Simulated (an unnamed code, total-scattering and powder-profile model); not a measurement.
# The PDF of LiV2

Space group P4/mmm (no. 123), a = 3.9649 Å, c = 2.6988 Å.

```
site  atom  x    y    z
  2e     V  0  1/2  1/2
  1a    Li  0    0    0
```

A made-up structure: cell and coordinates come from a PBE relaxation of a made-up starting structure.

Simulated PDF in the usual small-box form: Gaussian pair peaks weighted by bi bj/⟨b⟩² (atomic numbers for X-rays), the baseline −4πρ₀r, resolution damping and a Fourier cut at Qmax. Settings: neutron weights, Uiso V 0.0102, Li 0.0195 Å², Qmax 30 Å⁻¹, Qdamp 0.01 Å⁻¹, Qbroad 0.01 Å⁻¹, δ₂ 2.5 Å², r up to 15.0 Å.

Predict G(r) up to 15 Å.

| maximum (Å) | G (Å⁻²) | heaviest pairs near it |
| --- | --- | --- |
| 2.41 | 4.7 | V–Li 2.398 Å, 4 per V on average |
| 3.94 | 1.0 | Li–Li 3.965 Å, 4 per Li on average; V–V 3.891 Å, 8 per V on average |

Weights bi bj/⟨b⟩² an atom pair: V–V 0.19, V–Li 0.92, Li–Li 4.58.

Further pairs under 3.3 Å, not among the heaviest above: V–V 2.699 Å, 2 per V; Li–Li 2.699 Å, 2 per Li; V–V 2.804 Å, 4 per V.

Maxima of clear prominence from the shortest distance on, r in Å (G in Å⁻²): 2.41 (4.7), 3.94 (1.0), 4.67 (7.3), 6.11 (4.2), 6.74 (-0.7), 7.18 (-0.7), 8.21 (4.6), 9.10 (3.9), 9.85 (0.8), 10.51 (2.0), 11.44 (0.2), 12.05 (4.5), 12.70 (2.5), 13.87 (3.6).

r in Å, G in Å⁻²: 0.90 -0.8, 1.00 -0.9, 1.10 -1.0, 1.20 -1.1, 1.30 -1.2, 1.40 -1.2, 1.50 -1.3, 1.60 -1.4, 1.70 -1.5, 1.80 -1.6, 1.90 -1.7, 2.00 -1.7, 2.10 -1.4, 2.20 0.0, 2.30 2.8, 2.40 4.7, 2.50 3.8, 2.60 2.2, 2.70 1.6, 2.80 0.7, 2.90 -0.8, 3.00 -2.0, 3.10 -2.6, 3.20 -2.8, 3.30 -2.9, 3.40 -3.0, 3.50 -3.0, 3.60 -2.7, 3.70 -1.8, 3.80 -0.4, 3.90 0.8, 4.00 0.7, 4.10 -0.5, 4.20 -1.5, 4.30 -1.2, 4.40 0.9, 4.50 4.0, 4.60 6.6, 4.70 7.2, 4.80 5.4, 4.90 2.3, 5.00 -0.7, 5.10 -2.5, 5.20 -3.1, 5.30 -2.8, 5.40 -2.1, 5.50 -1.6, 5.60 -1.5, 5.70 -1.5, 5.80 -0.9, 5.90 0.9, 6.00 3.1, 6.10 4.2, 6.20 3.4, 6.30 1.3, 6.40 -0.7, 6.50 -1.6, 6.60 -1.3, 6.70 -0.7, 6.80 -0.8, 6.90 -1.2, 7.00 -1.4, 7.10 -1.0, 7.20 -0.7, 7.30 -1.3, 7.40 -2.7, 7.50 -3.7, 7.60 -3.5, 7.70 -2.2, 7.80 -0.7, 7.90 0.7, 8.00 2.2, 8.10 3.8, 8.20 4.6, 8.30 3.8, 8.40 1.3, 8.50 -1.5, 8.60 -3.1, 8.70 -2.9, 8.80 -1.1, 8.90 1.2, 9.00 3.1, 9.10 3.9, 9.20 3.3, 9.30 1.7, 9.40 -0.1, 9.50 -1.0, 9.60 -0.8, 9.70 0.0, 9.80 0.7, 9.90 0.7, 10.00 -0.1, 10.10 -1.1, 10.20 -1.1, 10.30 0.0, 10.40 1.3, 10.50 1.9, 10.60 1.6, 10.70 0.2, 10.80 -2.0, 10.90 -4.3, 11.00 -5.4, 11.10 -4.9, 11.20 -3.1, 11.30 -1.2, 11.40 0.0, 11.50 -0.1, 11.60 -1.1, 11.70 -1.4, 11.80 0.0

Cost of the run (unnamed code, cell relaxation, PBE, spin-polarised, LiV2, 3 atoms, k-mesh 6×6×9, cutoff 420 eV): 14 s of wall time on 4 threads of Intel Xeon at 2.70GHz, shared host.

[Logs are printed without paths, hosts, clocks, repeated set-up lines and the standing remarks that a program may print on its own settings, such as how far it seeks lower states.]

[A formula made up here can match a known compound.]
